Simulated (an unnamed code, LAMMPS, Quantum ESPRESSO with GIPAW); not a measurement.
# Si8Ba4O20: which units give the 29Si lines?

The model is a silicate glass of 32 atoms, Si8Ba4O20, relaxed by DFT. Its 29Si parameters were calculated by GIPAW (PBE, shifts against TMS).

Simulated spectrum: 29Si MAS at 12.5 kHz, 23.5 T (198.9 MHz), lines broadened by 4 ppm; rigid lattice, with dipolar and J couplings left out.

δ (ppm), intensity and a bar:
```
     -0.7       0.00 
     -5.8       0.00 
    -10.8       0.00 
    -15.9       0.00 
    -21.0       0.01 
    -26.0       0.03 #
    -31.1       0.03 #
    -36.2       0.00 
    -41.2       0.00 
    -46.3       0.00 
    -51.3       0.00 
    -56.4       0.00 
    -61.5       0.00 
    -66.5       0.00 
    -71.6       0.00 
    -76.7       0.01 
    -81.7       0.10 ###
    -86.8       0.58 ##################
    -91.4       1.00 ##############################
    -91.9       0.99 ##############################
    -96.9       0.11 ###
   -102.0       0.32 ##########
   -107.1       0.02 #
   -112.1       0.00 
   -117.2       0.00 
   -122.3       0.00 
   -127.3       0.00 
   -132.4       0.00 
   -137.4       0.00 
   -142.5       0.00 
   -147.6       0.02 #
   -152.6       0.03 #
   -157.7       0.02 
   -162.8       0.00 
   -167.8       0.00 
   -172.9       0.00 
   -177.5       0.00
```

Well-separated maxima, weaker and overlapping ones left out (ppm: height): -91.4: 1.00, -102.0: 0.32. Spinning sidebands lie 63 ppm apart.

| line | δ_iso (ppm) | span on the shift scale (ppm) |
| --- | --- | --- |
| 1 | -84.9 | 61.7 |
| 2 | -86.0 | 87.3 |
| 3 | -89.3 | 74.8 |
| 4 | -90.3 | 78.7 |
| 5 | -91.4 | 47.9 |
| 6 | -93.1 | 88.3 |
| 7 | -93.3 | 79.7 |
| 8 | -102.1 | 37.2 |

**Question.** What surrounds the Si atoms behind each line?

In the model: Q3: lines 1, 3, 4, 5, 6, 7; Q2: line 2; Q4: line 8. Some classes lie closer than the error of the calculation, or overlap, so these parameters alone don't settle every line.

| atom | surroundings | further | mean bond (Å) | bridge angle (°) | δ_iso (ppm) |
| --- | --- | --- | --- | --- | --- |
| Si1 | Q3 | next 3 Si | 1.649 | 126 | -84.9 |
| Si5 | Q2 | next 2 Si | 1.658 | 126 | -86.0 |
| Si8 | Q3 | next 3 Si | 1.641 | 136 | -89.3 |
| Si4 | Q3 | next 3 Si | 1.637 | 137 | -90.3 |
| Si6 | Q3 | next 3 Si | 1.654 | 131 | -91.4 |
| Si2 | Q3 | next 3 Si | 1.629 | 136 | -93.1 |
| Si3 | Q3 | next 3 Si | 1.648 | 140 | -93.3 |
| Si7 | Q4 | next 4 Si | 1.637 | 143 | -102.1 |

The mean 29Si shift falls with the number of bridging anions, by 4 to 12 ppm per bridge from Q2 to Q4, the order on which Qn assignments rest, though with so few atoms angles weigh in as well. Over the 6 sites of class Q3, δ_iso falls with the mean bridging angle, by 0.50 ppm for each degree (correlation -0.80; few points, so a rough guide). The shares of structural units belong to this one small cell, cooled at 20 K/ps, and are not those of a real glass. Spin-orbit coupling is missing, which matters for the heavy atoms and their light neighbours. The response used a single k-point, (¼, ¼, ¼). In tests on three oxide cells of about 25 atoms that left errors of 1 to 3.5 ppm on Si and Al, under 1 ppm on B, Li and H and 5 to 12 ppm on O (r.m.s., against a shifted 2×2×2 mesh); other nuclei were not tested. Spans missed by up to 10 ppm on Si and Al and by tens of ppm on O, so none are given for anions. The reference line of 29Si has a scatter of 1.4 ppm.

Wall times in the study that this comes from, which may hold more runs than are used here (PBE, BaSi2O5, 32 atoms, k-mesh 1×1×1, cutoff 50 Ry), all on 4 MPI ranks of Arm Neoverse V1, shared host:

| program | run | wall time |
| --- | --- | --- |
| Quantum ESPRESSO's pw.x | SCF | 2.7 min |
| Quantum ESPRESSO's gipaw.x | NMR shieldings | 16 min |

Each time is that of one step. Some steps read the files of earlier runs, which need not all be listed here.

[Logs are printed without paths, hosts, clocks, repeated set-up lines and the standing remarks that a program may print on its own settings, such as how far it seeks lower states.]

[Hosts, paths, dates, database ids (printed as entryN), source tags and the programs' standing remarks are cut or masked in the printed files.]

[Where a shifted k mesh is named, it is that of the shielding runs; field gradients and relaxations by the unnamed code can have run on the unshifted mesh.]

[This study's Quantum ESPRESSO runs used a patched development version (8.0dev).]
